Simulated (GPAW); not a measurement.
Entries from a set of simulations; values are calculated unless marked as measured.

```json
{"subject": "ScI3 monolayer: work function by functional and basis", "lattice_ang": [[7.3486, -0.0, 0.0], [-3.6743, 6.3641, 0.0], [0.0, 0.0, 19.3627]], "atoms": [["I", 0.6422, 1.0, 0.4132], ["I", 1.0, 0.6422, 0.4132], ["I", 0.3578, 0.3578, 0.4132], ["Sc", 0.3333, 0.6667, 0.5], ["Sc", 0.6667, 0.3333, 0.5], ["I", 0.3578, 0.0, 0.5868], ["I", 0.0, 0.3578, 0.5868], ["I", 0.6422, 0.6422, 0.5868]], "method": "GPAW, PAW setups; slab in vacuum (and 2 further levels or steps)", "program": "GPAW 26.7.0", "settings_of_one_run": "mode pw, cutoff 400 eV, PBE, k mesh (6, 6), fermi-dirac smearing, smearing width 0.05 eV, nbands 160, dipole on, probe 5.8 Å, vac 8 Å", "cost": "9 runs, 1.7 h in all on 1 thread of Arm Neoverse V1, shared host (the runs of this entry)", "notes": "Work functions of a gapped slab move with the place of the Fermi level in the gap; over the runs without a planted fault the highest filled level on the mesh lies 6.08 (lcao) to 6.62 eV (vdW-DF2) under the upper vacuum level. The layer’s cell and atoms come from the relaxation; spin-orbit coupling and temperature are left out.", "results": {"work_function_upper_and_lower_face_fermi_level_placed_in_the_gap_by_the_smearing": "5.249 and 5.254 eV", "ionisation_energy_from_the_upper_face_highest_filled_level_on_the_mesh": "6.33 eV", "electron_affinity_from_the_upper_face_lowest_empty_kohn_sham_level_on_the_mesh": "4.08 eV", "dipole_along_the_normal": "0.0019 e Å, near the numerical noise"}}
```

[Logs are printed without paths, hosts, clocks, repeated set-up lines and the standing remarks that a program may print on its own settings, such as how far it seeks lower states.]

[Hosts, paths, dates, database ids (printed as entryN), source tags and the programs' standing remarks are cut or masked in the printed files.]
